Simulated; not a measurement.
**Relaxing random alloy of the tetragonal HfO2 with Si on Hf sites line, x = 0.0938 (96 atoms)**

Wanted: the relaxed structure of random alloy of the tetragonal HfO2 with Si on Hf sites line, x = 0.0938 (96 atoms) and its electronic structure.

Calculated with an electronic-structure code; Kohn-Sham DFT, PBE, PAW (set soft_2), plane waves.

### 1. Starting point

The cell holds 96 atoms: 29 Hf, 64 O and 3 Si. Cell: a = 10.087 Å, b = 10.087 Å, c = 10.391 Å, α = 90.0°, β = 90.0°, γ = 90.0°. It derives from HfO2 (tetragonal HfO2 with Si on Hf sites) and SiO2, repeated 2×2×2. Tetragonal HfO2 with Si on Hf sites: 96 atoms, 3 of 32 Hf sites given to Si at random, cell and internal coordinates interpolated linearly between the end members (Vegard's rule); not relaxed, displaced by a Gaussian of 0.02 Å. Lattice constants are starting values near those of PBE.

Limits known from the start: The host structure and its lattice constant were typed by rule, without a check against the phase diagram. Spin–orbit coupling is left out, which matters for the levels of the heavy elements.

### 2. Single point at the start

A single point comes first, to see the forces before anything moves.

input.yaml reads:

```yaml
crystal:
  lattice:
    - [10.08724, 0.0, 0.0]
    - [0.0, 10.08724, 0.0]
    - [0.0, 0.0, 10.39117]
  atoms:
    - { symbol: Hf, position: [0.25322, 0.37379, 0.12398] }
    - { symbol: Hf, position: [0.24787, 0.12672, 0.37057] }
    - { symbol: O, position: [0.12846, 0.99849, 0.02561] }
    - { symbol: O, position: [0.12451, 0.0029, 0.27103] }
    - { symbol: O, position: [0.37436, 0.99924, 0.47718] }
    - { symbol: O, position: [0.37282, 0.99966, 0.22331] }
    - { symbol: Hf, position: [8.0e-05, 0.12616, 0.12288] }
    - { symbol: Hf, position: [0.00227, 0.37679, 0.37597] }
    - { symbol: O, position: [0.37679, 0.24864, 0.02476] }
    - { symbol: O, position: [0.37314, 0.24947, 0.27602] }
    - { symbol: O, position: [0.12363, 0.24921, 0.47368] }
    - { symbol: O, position: [0.12332, 0.24867, 0.22498] }
    - { symbol: Hf, position: [0.24778, 0.37546, 0.62819] }
    - { symbol: Hf, position: [0.25147, 0.12462, 0.87329] }
    - { symbol: O, position: [0.12352, 0.00336, 0.5251] }
    - { symbol: O, position: [0.12374, 0.00038, 0.77904] }
    - { symbol: O, position: [0.37524, 0.00122, 0.97558] }
    - { symbol: O, position: [0.3743, 0.99773, 0.72433] }
    - { symbol: Hf, position: [0.99959, 0.12616, 0.62661] }
    - { symbol: Hf, position: [0.00185, 0.37557, 0.8767] }
    - { symbol: O, position: [0.3735, 0.25248, 0.52599] }
    - { symbol: O, position: [0.37441, 0.25097, 0.77485] }
    - { symbol: O, position: [0.12724, 0.25301, 0.97921] }
    - { symbol: O, position: [0.12223, 0.24714, 0.72403] }
    - { symbol: Hf, position: [0.25032, 0.87674, 0.12561] }
    - { symbol: Hf, position: [0.24599, 0.62439, 0.37659] }
    - { symbol: O, position: [0.12546, 0.50151, 0.02457] }
    - { symbol: O, position: [0.1246, 0.50037, 0.27579] }
    - { symbol: O, position: [0.37539, 0.50024, 0.47371] }
    - { symbol: O, position: [0.37575, 0.50024, 0.22717] }
    - { symbol: Hf, position: [0.00238, 0.62537, 0.12428] }
    - { symbol: Hf, position: [0.99873, 0.87584, 0.37515] }
    - { symbol: O, position: [0.37432, 0.75009, 0.02381] }
    - { symbol: O, position: [0.37638, 0.74911, 0.27736] }
    - { symbol: O, position: [0.1258, 0.75118, 0.47289] }
    - { symbol: O, position: [0.12534, 0.75147, 0.22316] }
    - { symbol: Hf, position: [0.24947, 0.87506, 0.62236] }
    - { symbol: Hf, position: [0.25062, 0.62668, 0.87335] }
    - { symbol: O, position: [0.1257, 0.4974, 0.52493] }
    - { symbol: O, position: [0.1218, 0.50222, 0.77579] }
    - { symbol: O, position: [0.37495, 0.49846, 0.97745] }
    - { symbol: O, position: [0.3789, 0.49632, 0.72738] }
    - { symbol: Hf, position: [0.00323, 0.62567, 0.62269] }
    - { symbol: Hf, position: [0.00171, 0.87464, 0.87384] }
    - { symbol: O, position: [0.37256, 0.75109, 0.52653] }
    - { symbol: O, position: [0.37376, 0.75103, 0.7728] }
    - { symbol: O, position: [0.12659, 0.75009, 0.97464] }
    - { symbol: O, position: [0.1248, 0.75172, 0.72644] }
    - { symbol: Si, position: [0.75105, 0.37527, 0.12515] }
    - { symbol: Hf, position: [0.75123, 0.12546, 0.37631] }
    - { symbol: O, position: [0.62439, 0.99517, 0.027] }
    - { symbol: O, position: [0.62934, 0.00088, 0.27481] }
    - { symbol: O, position: [0.87473, 0.99976, 0.47503] }
    - { symbol: O, position: [0.87278, 0.99897, 0.22308] }
    - { symbol: Hf, position: [0.50049, 0.12441, 0.12595] }
    - { symbol: Hf, position: [0.49965, 0.37696, 0.37541] }
    - { symbol: O, position: [0.87934, 0.24624, 0.02375] }
    - { symbol: O, position: [0.87679, 0.25501, 0.27452] }
    - { symbol: O, position: [0.62509, 0.24955, 0.47756] }
    - { symbol: O, position: [0.62443, 0.25135, 0.22438] }
    - { symbol: Hf, position: [0.74748, 0.37562, 0.62597] }
    - { symbol: Hf, position: [0.75256, 0.12478, 0.87381] }
    - { symbol: O, position: [0.62612, 0.00048, 0.52554] }
    - { symbol: O, position: [0.62486, 0.0023, 0.77571] }
    - { symbol: O, position: [0.87878, 0.0022, 0.97627] }
    - { symbol: O, position: [0.87177, 0.00119, 0.72581] }
    - { symbol: Hf, position: [0.50161, 0.12707, 0.62423] }
    - { symbol: Hf, position: [0.50163, 0.37389, 0.87876] }
    - { symbol: O, position: [0.87236, 0.24651, 0.52182] }
    - { symbol: O, position: [0.87323, 0.24778, 0.77876] }
    - { symbol: O, position: [0.62435, 0.24734, 0.97714] }
    - { symbol: O, position: [0.62384, 0.24755, 0.72669] }
    - { symbol: Si, position: [0.75124, 0.87414, 0.12771] }
    - { symbol: Hf, position: [0.75026, 0.62821, 0.37597] }
    - { symbol: O, position: [0.62809, 0.50022, 0.02265] }
    - { symbol: O, position: [0.62986, 0.49892, 0.27462] }
    - { symbol: O, position: [0.87361, 0.4996, 0.47547] }
    - { symbol: O, position: [0.8754, 0.50131, 0.22845] }
    [... 12 atom lines left out ...]
    - { symbol: Hf, position: [0.50166, 0.62806, 0.62646] }
    - { symbol: Hf, position: [0.50175, 0.87326, 0.87333] }
    - { symbol: O, position: [0.87214, 0.75244, 0.52451] }
    - { symbol: O, position: [0.87778, 0.74845, 0.77416] }
    - { symbol: O, position: [0.62519, 0.75183, 0.97512] }
    - { symbol: O, position: [0.62542, 0.75003, 0.72534] }
kpoints:
  mp_grid: { grid: [2, 2, 2] }
hamiltonian:
  xc: pbe
scf:
  occupations: { method: fermi_dirac, width: 0.025 }
output:
  forces: true
```

Launch:

```bash
dft run input.yaml --threads 6 --pin off --max-ram 102400MiB --backend cuda --events-out ev --progress --plain --runs-dir out
```

Numbers of over 12 decimals in the logs are rounded to 6 here.

The program printed:

```text
Engine: dft, x86_64-unknown-linux-gnu
Pseudopotentials: kind: paw
Pseudopotential: Hf, paw, valence charge 26, recommended cutoff 420 eV (normal), Hf.paw
Pseudopotential: O, paw, valence charge 6, recommended cutoff 420 eV (normal), O.paw
Pseudopotential: Si, paw, valence charge 4, recommended cutoff 420 eV (normal), Si.paw
[... 5 lines on functional and potentials left out ...]
concurrent solve slots: 4 of 6 are kept, ahead of what memory takes: no pass of the eigensolver takes more rounds on 4
device memory: the entry about to start is reckoned to put 17.7 GiB on a device that reports 70.9 GiB free
GPU FFT provider: cuFFT
GPU libraries: cuBLAS 13.8.2, cuFFT 12.4.0, cuSOLVER 12.3.4
Crystal: 96 atoms, lattice volume = 1057.327 Å³
Basis set: ecut = 420 eV, 20687 PW (Γ), exchange–correlation on 144×144×144 points (8 copies of the dense FFT grid, shifted against one another)
Bands: 671, of which v1, the nominal top of the filled ones, is band 575 counted from 1 (574 counted from 0)
Symmetry: 1 space group operations
Space group: P1 (ITA 1), of the structure as read, at distance tolerance 1.0e-4 Å
k-points: 8
[... 7 lines on functional and potentials left out ...]
Initial density: superposition of atomic densities (neutral atoms: chi_scale 0, normalization atom), corrected by the library's trained network
Initial wavefunctions: pseudopotential atomic-orbital guess
GPU buffer pool allocated for 373248 grid points (all kernels)
GPU transforms: local potential and band sums: pruned to the plane-wave sphere, on 72×72×72
Functional: x = pbe(κ = 0.804, μ = 0.219515), c = pbe(β = 0.066725)
SCF iter   1: F=—  HF=-494290.661940 eV  |F-HF|=—  |Δ(HF+E_count)|=         —  Δρ=4.94e-3  dr2=4.08e-1  ethr=1.77e-3  ⟨swp⟩=5.5  Hψ=16148  notcnv=0  defer=464
preconditioner: auto → Resta (q_TF=auto, 2.767 Å⁻¹)  ε∞=5.7  [insulator: Δε(μ)=2.261 eV  Ē_g=17.421 eV  σ=0.025 eV  W_gap=1.00  n_scr=372 (ndim 8)  ℏωp=37.7 eV  f_vac=0.055  D(μ)=0.00/eV (n_scr^D=0)  ε∞_Penn≈5.7]
SCF iter   2: F=—  HF=-494290.605150 eV  |F-HF|=—  |Δ(HF+E_count)|=   5.68e-2  Δρ=2.61e-3  dr2=9.00e-2  ethr=3.55e-5  ⟨swp⟩=2.0  Hψ=7749  notcnv=0  defer=731
SCF iter   3: F=—  HF=-494290.597640 eV  |F-HF|=—  |Δ(HF+E_count)|=   7.51e-3  Δρ=1.14e-3  dr2=2.09e-2  ethr=7.82e-6  ⟨swp⟩=2.0  Hψ=7717  notcnv=0  defer=691
automatic band count: iteration 3 solves 666 bands in place of 671: the levels show a gap, and the empty bands left out lie too high to hold charge; the band table lists the bands solved (type scf.n_extra_bands for more)
SCF iter   4: F=—  HF=-494290.590815 eV  |F-HF|=—  |Δ(HF+E_count)|=   6.83e-3  Δρ=3.59e-4  dr2=1.53e-3  ethr=1.82e-6  ⟨swp⟩=2.0  Hψ=8282  notcnv=0  defer=691
SCF iter   5: F=—  HF=-494290.588059 eV  |F-HF|=—  |Δ(HF+E_count)|=   2.76e-3  Δρ=2.45e-4  dr2=5.48e-4  ethr=1.33e-7  ⟨swp⟩=2.0  Hψ=8305  notcnv=0  defer=691
SCF iter   6: F=—  HF=-494290.588105 eV  |F-HF|=—  |Δ(HF+E_count)|=   4.60e-5  Δρ=5.07e-5  dr2=2.71e-5  ethr=4.77e-8  ⟨swp⟩=2.0  Hψ=8309  notcnv=0  defer=691
SCF iter   7: F=—  HF=-494290.595060 eV  |F-HF|=—  |Δ(HF+E_count)|=   6.96e-3  Δρ=2.74e-5  dr2=7.66e-6  ethr=2.36e-9  ⟨swp⟩=2.0  Hψ=9928  notcnv=0  defer=691
SCF iter   8: F=—  HF=-494290.595062 eV  |F-HF|=—  |Δ(HF+E_count)|=   1.39e-6  Δρ=1.11e-5  dr2=1.45e-6  ethr=6.66e-10  ⟨swp⟩=2.0  Hψ=9197  notcnv=0  defer=691
SCF iter   9: F=—  HF=-494290.595062 eV  |F-HF|=—  |Δ(HF+E_count)|=   3.27e-7  Δρ=4.13e-6  dr2=2.24e-7  ethr=1.26e-10  ⟨swp⟩=2.0  Hψ=9069  notcnv=0  defer=691
SCF iter  10: F=-494290.595062 eV  HF=-494290.595062 eV  |F-HF|=4.14e-8  |Δ(HF+E_count)|=   1.87e-7  Δρ=3.18e-6  dr2=9.12e-8  ethr=8.70e-12  ⟨swp⟩=4.4  Hψ=19475  notcnv=0
SCF 1 converged in 10 iterations: F = -494290.595062 eV  dr2 = 9.12e-8
  greatest PAW one-centre occupation: 0.999 electrons in one spin orbital (limit 2), on the Hf atom at site 6 (counted from 0), in its partial waves of l = 0
SCF converged after 10 iterations
Free energy (F): -494290.595062 eV
Harris-Foulkes:  -494290.595062 eV  (|F-HF|=4.14e-8)
Internal energy: -494290.595062 eV  (E = F + TS)
E sigma→0 (E₀):  -494290.595062 eV
Fermi energy:    15.384833 eV
--- Per-component energies (eV) ---
  E_band       = 634.933129
  E_kinetic    = 23575.036949
  E_local      = -182004.180053  (includes V_loc(G=0)·N_el)
  E_nonlocal   = -32911.732533
  E_hartree    = 83417.627725
  E_xc         = -13596.478276
  E_vxc        = -13899.525704  (∫ρ·V_xc dr)
  E_paw        = -212539.750980  (= ΣΔE_a)
  E_vpaw       = 39039.917572  (= ΣTr[D̂ρ^β])
  E_aug_tail   = 0.159397  (compensation charges beyond the density's cutoff)
  E_ewald      = -160231.277290
  E_smearing   = -0.000000  (= −TS)
  E_closure    = 0.000000  (closes the sum)
  Σ components = -494290.595062   (vs F -494290.595062, Δ=0.00e0)
--- Forces (eV/Å), atoms counted from 1 ---
  atom   1  Hf    -0.48253665    -0.04032081     0.16873938
  atom   2  Hf    -0.01844264    -0.34733327     0.80731731
  atom   3  O     -0.33274922     0.48614603    -0.17435266
  atom   4  O     -0.43294984    -0.50626602     0.53128071
  atom   5  O      0.04962295     0.20669589    -0.60937486
  atom   6  O      0.44005185     0.23683209     0.50422427
  atom   7  Hf     0.27838008    -0.78753636     0.35207817
  atom   8  Hf    -0.92994978    -0.46082870    -0.24798509
  atom   9  O     -0.17225063     0.24491812     0.06305914
  atom  10  O      0.48757513     0.28965014    -0.33291926
  atom  11  O      0.12081540     0.07074247     0.27974979
  atom  12  O      0.70212970     0.57159209     0.03003129
  atom  13  Hf     0.89494050    -0.38481263    -0.20929669
  atom  14  Hf     0.09183452    -0.16907555     0.48476706
[...]
atom  95  O     -0.16174712    -0.45282687     0.03372563
  atom  96  O      1.94687121     2.31348911    -1.04985196
  max |Σ_I F_I| component: 3.66e-5 eV/Å
```

The job ended after 8.7 s (1 × NVIDIA H100 80GB HBM3 with 6 threads of AMD EPYC 7R13 (Zen 3), shared host; peak memory 1.4 GiB).

That memory is the host's; the program planned up to 17.7 GiB on the GPU.

Numbers from this run:

```yaml
free_energy: -494290.5951 eV
free_energy_per_atom: -5148.8604 eV/atom
scf_cycles: 10
r_m_s_force_component: 0.7198 eV/Å
longest_force: 3.78 eV/Å
fermi_energy: 15.38 eV
```

The r.m.s. force component of 0.72 eV/Å sets the starting point.

Neighbours are counted within 2.82 Å (O-Hf), 2.16 Å (O-Si).

Length of the force by element and coordination:

```tsv
element	coordination	atoms	mean length of the force (eV/Å)	spread	least	most
Hf	all	29	0.815	0.281	0.406	1.54
O	all	64	1.01	0.980	0.162	3.78
O	3	12	0.583	0.283	0.168	1.04
O	4	52	1.11	1.05	0.162	3.78
Si	all	3	0.520	0.118	0.399	0.679
```

(Continued in part 2 of 4.)

[Logs are printed without paths, hosts, clocks, repeated set-up lines and the standing remarks that a program may print on its own settings, such as how far it seeks lower states.]

[Hosts, paths, dates, database ids (printed as entryN), source tags and the programs' standing remarks are cut or masked in the printed files.]
